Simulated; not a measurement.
## What AlAs (model cell, started as CsCl type) distorts into

Which phase does AlAs (model cell, started as CsCl type) fall into along its unstable mode, and how much energy does it gain?

Main program and level: unnamed code; DFT PBE, scalar-relativistic, plane waves, PAW; PAW set soft_1.

Report form: the programs' logs are mostly left out.

The structure was built from a prototype and need not be the compound's stable phase.

## (1) Set-up

It takes space group Pm-3m (No. 221, cubic). The conventional cell has a = 3.289 Å, b = 3.289 Å, c = 3.289 Å, α = 90.00°, β = 90.00°, γ = 90.00°. Al has 8 As at 2.85 Å nearest. Nearest to As lie 8 Al at 2.85 Å. Farther neighbours are not listed.

As a file:

```cif
data_structure
_symmetry_space_group_name_H-M 'P 1'
_symmetry_Int_Tables_number 1
_cell_length_a 3.2887
_cell_length_b 3.2887
_cell_length_c 3.2887
_cell_angle_alpha 90.000
_cell_angle_beta 90.000
_cell_angle_gamma 90.000
_cell_volume 35.57
loop_
_atom_site_label
_atom_site_type_symbol
_atom_site_fract_x
_atom_site_fract_y
_atom_site_fract_z
_atom_site_occupancy
Al1 Al 0.00000 0.00000 0.00000 1
As2 As 0.50000 0.50000 0.50000 1
```

## (2) The dispersion

The cell comes from relaxations at this level that are not shown. Stability and thermal properties need the whole zone. Linear response on a 4×4×4 q mesh gives force constants as far as a supercell of that size would.

input.yaml reads:

```yaml
crystal:
  lattice:
    - [3.2886624373, 0.0, 0.0]
    - [0.0, 3.2886624373, 0.0]
    - [0.0, 0.0, 3.2886624373]
  atoms:
    - { symbol: Al, position: [0.0, 0.0, 0.0] }
    - { symbol: As, position: [0.5, 0.5, 0.5] }
kpoints:
  mp_grid: { grid: [12, 12, 12] }
hamiltonian:
  xc: pbe
  pseudopotentials: { kind: paw, paw: { folder: soft_1 } }
scf:
  occupations: { method: methfessel_paxton, width: 0.2 }
output:
  eigenvalues: true
phonons:
  method: dfpt
  qmesh: [4, 4, 4]
  temperatures: { t_max: 1000, t_step: 50 }
  qpath:
    path:
      - [[0.0, 0.0, 0.0], [0.0, 0.5, 0.0], [0.5, 0.5, 0.0], [0.0, 0.0, 0.0], [0.5, 0.5, 0.5], [0.0, 0.5, 0.0]]
      - [[0.5, 0.5, 0.5], [0.5, 0.5, 0.0]]
    npoints: 10
```

Command:

```
$ dft run input.yaml --threads 4 --pin off --max-ram 10240MiB --backend cpu --events-out ev --progress --plain --runs-dir out
```

It took 2 min on 4 threads of Intel Xeon Platinum 8488C (Sapphire Rapids), shared host; peak memory 1.5 GiB; 7.6 min of CPU time.

This step gave:

| Item | Value |
| --- | --- |
| volume per atom | 17.78 Å³ |
| gap on the k-mesh | 0 eV |
| sum-rule residual before enforcement | 7.46e-5 eV/Å² |
| lowest frequency on the path | -159.4 cm⁻¹ |
| point group | m-3m |
| highest frequency on the path or at a solved wavevector | 186.8 cm⁻¹ |
| highest optical mode at the zone centre (no LO-TO term) | 121.1 cm⁻¹ |
| lowest optical zone-centre mode | 121.1 cm⁻¹ |
| lowest mode on the q mesh (acoustic modes at Γ apart) | -159.4 cm⁻¹ |

Frequencies (cm⁻¹) solved at each irreducible wavevector; negative means imaginary. Frequencies by wavevector, by row:

| q in reciprocal lattice units | star | mode 1 | mode 2 | mode 3 | mode 4 | mode 5 | mode 6 |
| --- | --- | --- | --- | --- | --- | --- | --- |
| 0 0 0 | 1 | 0 | 0 | 0 | 121.1 | 121.1 | 121.1 |
| 0 0 0.25 | 6 | -24.7 | -24.7 | 79.1 | 110.3 | 110.3 | 132 |
| 0 0 -0.5 | 3 | -66.4 | -66.4 | 102 | 118.1 | 118.1 | 159.4 |
| 0 0.25 0.25 | 12 | -25.7 | 19.8 | 42 | 103.3 | 142.4 | 152.6 |
| 0 0.25 -0.5 | 12 | -118.3 | -52.9 | 77 | 86.3 | 142.7 | 163.8 |
| 0 -0.5 -0.5 | 3 | -159.4 | 38.6 | 64.6 | 64.6 | 158.7 | 158.7 |
| 0.25 0.25 0.25 | 8 | -119 | 31.9 | 31.9 | 129.6 | 129.6 | 145 |
| 0.25 0.25 -0.5 | 12 | -75.5 | 42.4 | 66.7 | 133.1 | 148.8 | 172.4 |
| 0.25 -0.5 -0.5 | 6 | -84.4 | 80.6 | 80.6 | 127.1 | 156.6 | 156.6 |
| -0.5 -0.5 -0.5 | 1 | 121.8 | 121.8 | 121.8 | 186.8 | 186.8 | 186.8 |

Interpolated from a 4×4×4 q mesh. Phonon branches along the path, in cm⁻¹:

| point | branch 1 | branch 2 | branch 3 | branch 4 | branch 5 | branch 6 |
| --- | --- | --- | --- | --- | --- | --- |
| Γ | 0 | 0 | 0 | 121 | 121 | 121 |
| halfway | -25 | -25 | 79 | 110 | 110 | 132 |
| X | -66 | -66 | 102 | 118 | 118 | 159 |
| halfway | -118 | -53 | 77 | 86 | 143 | 164 |
| M | -159 | 39 | 65 | 65 | 159 | 159 |
| halfway | -26 | 20 | 42 | 103 | 142 | 153 |
| Γ | 0 | 0 | 0 | 121 | 121 | 121 |
| halfway | -119 | 32 | 32 | 130 | 130 | 145 |
| R | 122 | 122 | 122 | 187 | 187 | 187 |
| halfway | -76 | 42 | 67 | 133 | 149 | 172 |
| X | -66 | -66 | 102 | 118 | 118 | 159 |
| jump to R | 122 | 122 | 122 | 187 | 187 | 187 |
| halfway | -84 | 81 | 81 | 127 | 157 | 157 |
| M | -159 | 39 | 65 | 65 | 159 | 159 |

Symmetry leaves 10 wavevectors to solve. The lowest mode among them, the acoustic zeros apart, lies at q = (0, -0.5, -0.5) and is imaginary, 159.4i cm⁻¹, so the energy falls along it.

## (3) The mode frozen in, largest atomic shift 0 Å

The mode followed lies at q = (0, -0.5, -0.5) with frequency 159.4i cm⁻¹, the softest among the wavevectors solved. At small amplitude the distorted cell has space group no. 129 by a symmetry search on the positions. The undistorted cell that holds it gives the zero of energy on the same k mesh.

System of this step: AlAs (model cell, started as CsCl type). The structure is cubic, space group Pm-3m (No. 221). Conventional cell: a = 3.289 Å, b = 3.289 Å, c = 3.289 Å, α = 90.00°, β = 90.00°, γ = 90.00°. Nearest to Al lie 8 As at 2.85 Å. Nearest to As lie 8 Al at 2.85 Å. Farther neighbours are not listed.

input.yaml, the sections that differ from step 2:

```yaml
crystal:
  lattice:
    - [-3.2886624373, 0.0, 0.0]
    - [0.0, -3.2886624373, -3.2886624373]
    - [0.0, -3.2886624373, 3.2886624373]
  atoms:
    - { symbol: Al, position: [0.0, 0.5, 0.5] }
    - { symbol: Al, position: [0.0, 0.0, 0.0] }
    - { symbol: As, position: [0.5, 1.0, 0.5] }
    - { symbol: As, position: [0.5, 0.5, 0.0] }
kpoints:
  mp_grid: { grid: [12, 10, 10] }
output:
  forces: true
  stress: true
  eigenvalues: true
# hamiltonian, scf: as in step 2
# phonons: removed
```

Run time: 2 s. Hardware: 4 threads; peak memory 0.52 GiB; 7.2 s of CPU time.

Numbers from this step:

```
pressure                         : 0.02413 GPa
energy from the undistorted cell : 0 meV/atom
```

The run ends at a pressure of 0.02 GPa.

## (4) The mode frozen in, largest atomic shift 0.6 Å

The atoms are moved along the unstable eigenvector, the largest shift by 0.6 Å, with the cell fixed.

input.yaml, as its differences from that of step 3:

```diff
@@ -8,4 +8,4 @@
     - { symbol: Al, position: [0.0, 0.0, 0.0] }
-    - { symbol: As, position: [0.5, 1.0, 0.5] }
-    - { symbol: As, position: [0.5, 0.5, 0.0] }
+    - { symbol: As, position: [0.3175550056, 1.0, 0.5] }
+    - { symbol: As, position: [0.6824449944, 0.5, 0.0] }
 kpoints:
```

Run time: 2.6 s. Hardware: 4 threads; peak memory 0.54 GiB.

Numbers from this step:

| Property | Result |
| --- | --- |
| pressure | 4.638 GPa |
| energy from the undistorted cell | -174.9 meV/atom |

The energy, extrapolated to zero smearing, is -174.93 meV/atom against the undistorted cell.

The run ends at a pressure of 4.64 GPa, with forces up to 0.17 eV/Å.

## (5) Energy along the mode, all amplitudes (two of the runs are shown above)

An imaginary frequency means negative curvature, so the energy should fall and then rise again as anharmonic terms take over.

Numbers from this step:

* depth at the lowest point sampled: 174.9 meV/atom
* largest atomic shift at that point: 0.6 Å

The energy from the parent by largest atomic shift:

| largest atomic shift (Å) | energy from the parent (meV/atom) |
| --- | --- |
| 0.000 | 0 |
| 0.040 | -2.58 |
| 0.080 | -10.5 |
| 0.140 | -32.1 |
| 0.220 | -68.1 |
| 0.320 | -115 |
| 0.450 | -162 |
| 0.600 | -175 |

Displacement at unit largest shift by atom:

| atom | x (Å) | y (Å) | z (Å) | size |
| --- | --- | --- | --- | --- |
| Al1 | 0.00 | 0.00 | 0.00 | 0.00 |
| Al2 | 0.00 | 0.00 | 0.00 | 0.00 |
| As3 | 1.00 | 0.00 | 0.00 | 1.00 |
| As4 | -1.00 | 0.00 | 0.00 | 1.00 |

The lowest of the steps tried is the last one, at 0.6 Å, 175 meV/atom below the parent; the bottom of the well need not coincide with a step.

## (6) Relaxation from the frozen mode

Starting from the lowest point found, all atoms and the cell are let go, so that strain and other modes of the same symmetry can join in.

input.yaml, as its differences from that of step 4:

```diff
@@ -21 +21,6 @@
   eigenvalues: true
+relax:
+  adjacent_minimum: "off"
+  f_tol: 0.002
+  max_steps: 120
+  cell: { stress_tol: 0.03 }
```

It took 2.2 min on 4 threads; peak memory 0.66 GiB; 8.4 min of CPU time.

Relaxation path (22 of 44):

| step | energy less that of the first step (eV) | largest force component (eV/Å) | pressure (GPa) | volume (Å³) |
| --- | --- | --- | --- | --- |
| 1 | 0.0000 | 0.1714 | 4.64 | 71.14 |
| 3 | -0.0602 | 0.1404 | 0.04 | 76.37 |
| 5 | -0.1772 | 0.0986 | 0.59 | 75.95 |
| 7 | -0.3784 | 0.0768 | 0.86 | 76.87 |
| 9 | -0.4791 | 0.0376 | 0.20 | 78.21 |
| 11 | -0.4797 | 0.0021 | -0.01 | 78.62 |
| 13* | -0.5698 | 0.0047 | 1.21 | 78.61 |
| 15 | -0.6660 | 0.0161 | 0.60 | 81.89 |
| 17 | -0.7392 | 0.0123 | 0.56 | 84.79 |
| 19 | -0.7828 | 0.1099 | -0.37 | 88.46 |
| 21 | -0.7884 | 0.0308 | -0.08 | 89.02 |
| 24 | -0.8634 | 0.0016 | 0.51 | 90.88 |
| 26 | -0.9014 | 0.0049 | 0.32 | 95.09 |
| 28 | -0.9144 | 0.0072 | -0.01 | 99.58 |
| 30 | -0.9136 | 0.0974 | -0.39 | 100.67 |
| 32 | -0.9148 | 0.0025 | -0.01 | 100.49 |
| 34* | -0.9244 | 0.0028 | 0.10 | 100.44 |
| 36 | -0.9293 | 0.0139 | 0.09 | 105.08 |
| 38 | -0.9294 | 0.0000 | 0.00 | 107.19 |
| 40* | -0.9311 | 0.0002 | 0.01 | 107.24 |
| 42 | -0.9311 | 0.0006 | 0.01 | 108.83 |
| 44* | -0.9313 | 0.0009 | 0.00 | 108.97 |

Relaxation steps marked * repeat the geometry before them on a plane-wave basis chosen anew for their cell, so energy and pressure can jump there. Other such steps can lie between the rows shown. Relaxation steps 20, 30 were tried and not accepted.

Forces are held to the 16 operations that the run works with; a distortion that breaks them can't arise in this run.

| cell as run | before | after | change |
| --- | --- | --- | --- |
| a (Å) | 3.289 | 6.711 | +104.1 % |
| b (Å) | 4.651 | 4.030 | -13.4 % |
| c (Å) | 4.651 | 4.030 | -13.4 % |
| volume (Å³/atom) | 17.78 | 27.24 | +53.2 % |

The atoms that moved most (Å, as changes of fractional coordinates times the final cell):

| atom | dx | dy | dz | length |
| --- | --- | --- | --- | --- |
| As4 | -0.576 | 0.000 | 0.000 | 0.576 |
| As3 | 0.576 | 0.000 | 0.000 | 0.576 |

The relaxed structure:

```xyz
4
Lattice="-6.7110 0.0000 0.0000 0.0000 -2.8494 -2.8494 0.0000 -2.8494 2.8494" Properties=species:S:1:pos:R:3 pbc="T T T"
Al    0.0000   -2.8494    0.0000
Al    0.0000    0.0000    0.0000
As   -1.5554   -4.2741   -1.4247
As   -5.1556   -1.4247   -1.4247
```

This step gave:

```
pressure          : -0.001823 GPa
volume per atom   : 27.24 Å³
gap on the k-mesh : 0.7212 eV
```

The distorted start has space group P4/nmm; the relaxation ends in P4/nmm.

## (7) The new phase in its own primitive cell

The relaxed structure is symmetrised, reduced to its primitive cell and relaxed tightly, as its phonons need.

input.yaml, the sections that differ from step 6:

```yaml
crystal:
  lattice:
    - [4.029636022, 0.0, 0.0]
    - [0.0, 4.029636022, 0.0]
    - [0.0, 0.0, 6.710978729]
  atoms:
    - { symbol: Al, position: [0.5, 0.5, 0.0] }
    - { symbol: Al, position: [0.0, 0.0, 0.0] }
    - { symbol: As, position: [0.0, 0.5, 0.2317682407] }
    - { symbol: As, position: [0.5, 0.0, 0.7682317593] }
kpoints:
  mp_grid: { grid: [6, 6, 4] }
scf:
  occupations: { method: fixed }
relax:
  adjacent_minimum: "off"
  f_tol: 0.001
  max_steps: 60
  cell: { stress_tol: 0.01 }
# hamiltonian, output: as in step 6
```

Elapsed: 6.9 s, on 4 threads; peak memory 0.5 GiB; 25 s of CPU time.

Relaxation path:

| step | energy less that of the first step (eV) | largest force component (eV/Å) | pressure (GPa) | volume (Å³) |
| --- | --- | --- | --- | --- |
| 1 | 0.0000 | 0.0235 | -0.01 | 108.97 |
| 2 | -0.0001 | 0.0088 | -0.01 | 109.26 |
| 3 | -0.0001 | 0.0002 | 0.00 | 109.14 |
| 4 | -0.0001 | 0.0001 | 0.00 | 109.13 |
| 5 | -0.0001 | 0.0006 | 0.01 | 108.96 |
| 6 | -0.0001 | 0.0004 | 0.00 | 108.92 |
| 7* | -0.0001 | 0.0004 | 0.00 | 108.92 |

Relaxation steps marked * repeat the geometry before them on a plane-wave basis chosen anew for their cell, so energy and pressure can jump there.

Forces are held to the 16 operations that the run works with; a distortion that breaks them can't arise in this run.

| conventional cell, symmetrised | before | after | change |
| --- | --- | --- | --- |
| a (Å) | 4.030 | 4.033 | +0.1 % |
| b (Å) | 4.030 | 4.033 | +0.1 % |
| c (Å) | 6.711 | 6.696 | -0.2 % |
| volume (Å³/atom) | 27.24 | 27.23 | -0.1 % |

The relaxed structure:

```cif
data_structure
_symmetry_space_group_name_H-M 'P 1'
_symmetry_Int_Tables_number 1
_cell_length_a 4.0331
_cell_length_b 4.0331
_cell_length_c 6.6959
_cell_angle_alpha 90.000
_cell_angle_beta 90.000
_cell_angle_gamma 90.000
_cell_volume 108.92
loop_
_atom_site_label
_atom_site_type_symbol
_atom_site_fract_x
_atom_site_fract_y
_atom_site_fract_z
_atom_site_occupancy
Al1 Al 0.50000 0.50000 0.00000 1
Al2 Al 0.00000 0.00000 0.00000 1
As3 As 0.00000 0.50000 0.23171 1
As4 As 0.50000 0.00000 0.76829 1
```

This step gave:

```yaml
pressure: 0.003425 GPa
gap_on_the_k_mesh: 0.7092 eV
volume_per_atom: 27.23 Å³
direct_gap_on_mesh: 0.7092 eV
```

The largest force component left is 0.37 meV/Å and the pressure is 0.003 GPa, within the tolerances set. The cell now holds 27.23 Å³/atom.

## (8) Modes of the new phase, k-mesh 6×6×4, occupations fixed

A relaxed structure may still be a saddle point, so its zone-centre modes are computed. The response to a homogeneous field gives the Born charges and the dielectric tensor, and its change with displacement the Raman tensors.

input.yaml, the sections that differ from step 7:

```yaml
crystal:
  lattice:
    - [4.0331227105, 0.0, 0.0]
    - [0.0, 4.0331227105, 0.0]
    - [0.0, 0.0, 6.6959188819]
  atoms:
    - { symbol: Al, position: [0.5, 0.5, 0.0] }
    - { symbol: Al, position: [0.0, 0.0, 0.0] }
    - { symbol: As, position: [0.0, 0.5, 0.2317060241] }
    - { symbol: As, position: [0.5, 0.0, 0.7682939759] }
output:
  eigenvalues: true
phonons:
  method: dfpt
  dielectric: true
  rigid_motions: translations
  raman: true
# kpoints, hamiltonian, scf: as in step 7
# relax: removed
```

The job ended after 2.9 min (4 threads; peak memory 1.8 GiB).

Numbers from this step:

| Quantity | Value |
| --- | --- |
| sum-rule residual before enforcement | 4.09e-5 eV/Å² |
| miss of the charge sum rule | 0.001398 e |
| estimated error of the dielectric tensor | 0.02841 |
| estimated error of the Born charges | 0.01595 e |
| point group | 4/mmm |
| highest optical mode at the zone centre (no LO-TO term) | 385.3 cm⁻¹ |
| lowest optical zone-centre mode | 111.1 cm⁻¹ |
| mean high-frequency dielectric constant | 7.447 |
| largest Born charge (third of the trace) | 1.766 e |
| mean static dielectric constant | 10.82 |
| top of the zone-centre spectrum with the field | 385.4 cm⁻¹ |

Patterns of degenerate modes are one choice out of their space. Modes at Γ, with each element's share of the kinetic energy:

| mode | frequency (cm⁻¹) | symmetry | Al % | As % |
| --- | --- | --- | --- | --- |
| 1 | 0.0 | acoustic | 26 | 74 |
| 2 | 0.0 | acoustic | 26 | 74 |
| 3 | 0.0 | acoustic | 26 | 74 |
| 4 | 111.1 | Eg | 4 | 96 |
| 5 | 111.1 | Eg | 4 | 96 |
| 6 | 183.0 | A1g | 0 | 100 |
| 7 | 235.9 | B1g | 100 | 0 |
| 8 | 246.1 | Eu | 74 | 26 |
| 9 | 246.1 | Eu | 74 | 26 |
| 10 | 342.8 | Eg | 96 | 4 |
| 11 | 342.8 | Eg | 96 | 4 |
| 12 | 385.3 | A2u | 74 | 26 |

Displacements in mode 4 (111.1 cm⁻¹), the largest set to 1:
```
Al1  0.03 -0.34  0.00
Al2 -0.03  0.34  0.00
As3  0.09  1.00  0.00
As4 -0.09 -1.00  0.00
```

Displacements in mode 12 (385.3 cm⁻¹), the largest set to 1:
```
Al1  0.00  0.00  1.00
Al2  0.00  0.00  1.00
As3  0.00  0.00 -0.36
As4  0.00  0.00 -0.36
```

Optical modes at the zone centre, without and with the macroscopic field of the longitudinal modes; each column is sorted by frequency, so a row need not hold one and the same mode. Modes with and without the field, by row:

| rank among optical modes | no field (cm⁻¹) | q along (1, 0, 0) (cm⁻¹) | q along (0, 0, 1) (cm⁻¹) |
| --- | --- | --- | --- |
| 1 | 111.1 | 111.1 | 111.1 |
| 2 | 111.1 | 111.1 | 111.1 |
| 3 | 183 | 183 | 183 |
| 4 | 235.9 | 235.9 | 235.9 |
| 5 | 246.1 | 246.1 | 246.1 |
| 6 | 246.1 | 307.4 | 246.1 |
| 7 | 342.8 | 342.8 | 342.8 |
| 8 | 342.8 | 342.8 | 342.8 |
| 9 | 385.3 | 385.3 | 385.4 |

Born charge (rows field, columns displacement) (e), principal values of the symmetric part by kind of site:

| atom | atoms with these values | low | middle | high | mean |
| --- | --- | --- | --- | --- | --- |
| Al1 | 2 | 0.11 | 2.59 | 2.59 | 1.77 |
| As3 | 2 | -2.59 | -2.59 | -0.11 | -1.77 |

In full for As3:

```
-2.59  0.00  0.00
 0.00 -2.59  0.00
 0.00  0.00 -0.11
```

High-frequency dielectric tensor:

```
9.03 0.00 0.00
0.00 9.03 0.00
0.00 0.00 4.28
```

Static dielectric tensor (ions relaxed, fixed cell):

```
14.09  0.00  0.00
 0.00 14.09  0.00
 0.00  0.00  4.29
```

Transverse modes. Infrared lines, with heights relative to the strongest:

| position (cm⁻¹) | label | relative intensity |
| --- | --- | --- |
| 111 | Eg | 0.0 |
| 183 | A1g | 0.0 |
| 236 | B1g | 0.0 |
| 246 | Eu | 100 |
| 343 | Eg | 0.0 |
| 385 | A2u | 0.1 |

Activity x (w_L - w)^4 (n + 1)/w, 532 nm, 300 K; the tensors are static ones, while 532 nm light lies above the computed direct gap, where resonance would change the heights; modes without the macroscopic field alone. Raman lines, with heights relative to the strongest:

| position (cm⁻¹) | label | relative intensity |
| --- | --- | --- |
| 111 | Eg | 23 |
| 183 | A1g | 100 |
| 236 | B1g | 7.0 |
| 246 | Eu | 0.0 |
| 343 | Eg | 0.0 |
| 385 | A2u | 0.0 |

Before it was imposed, the acoustic sum rule was missed by 4.1e-5 eV/Å² and the charge sum rule by 0.0014 e. Small misses are needed for a sound result but don't prove that mesh and cutoff are converged. The lowest optical mode is real, 111 cm⁻¹.

The log warns of the k mesh: “the force constants stand on the 6×6×4 k-mesh, whose period is 9.86 times the interband length at k = (0.0000, 0.0000, 0.0000), direct gap 0.709 eV, under 14: take them and everything formed from them as unconverged”.

## (9) Results

| Item | Value |
| --- | --- |
| unstable mode of the parent | q = (0, -0.5, -0.5), 159i cm⁻¹ |
| depth at the lowest point sampled | 175 meV/atom |
| largest atomic shift at that point | 0.6 Å |
| space group reached (within 0.01 Å) | P4/nmm |
| energy gained over the parent (first relaxation, on the mesh of the frozen mode) | 408 meV/atom |
| volume per atom, phase reached | 27.2 Å³ |
| gap on the k-mesh, phase reached | 0.709 eV |
| lowest optical zone-centre mode, phase reached | 111 cm⁻¹ |
| highest optical mode at the zone centre (no LO-TO term), phase reached | 385 cm⁻¹ |

What this shows: Along this mode the structure falls into P4/nmm, 408 meV/atom below the parent. At the parent's cell the well is 174.9 meV/atom deep on the steps tried, with its lowest point at a shift of 0.6 Å. That is the last step tried, so the steps alone don't bracket the bottom of the well. Relaxing atoms and cell changes the gain by +233.06 meV/atom against the lowest step (energies at zero smearing). The new phase has no imaginary mode at the zone centre of its cell; other wavevectors were not checked. Of the 2 patterns followed to their end from this parent, this one reaches the lowest energy. Each path keeps the symmetry of its pattern, so a lower phase may lie along a pattern not tried. With the field response the log warns that the k mesh is coarse for the force constants too, so the frequencies may not be converged. With no gap, or one that is small against the smearing, the frequencies hang on the k mesh and the smearing, most of all near Kohn anomalies. The volume moved by more than a tenth on the k mesh of the start, so the energy gain is rough. The starting cell was built on a prototype and not taken from a measurement, so the phase need not exist.

[Logs are printed without paths, hosts, clocks, repeated set-up lines and the standing remarks that a program may print on its own settings, such as how far it seeks lower states.]

[Hosts, paths, dates, database ids (printed as entryN), source tags and the programs' standing remarks are cut or masked in the printed files.]
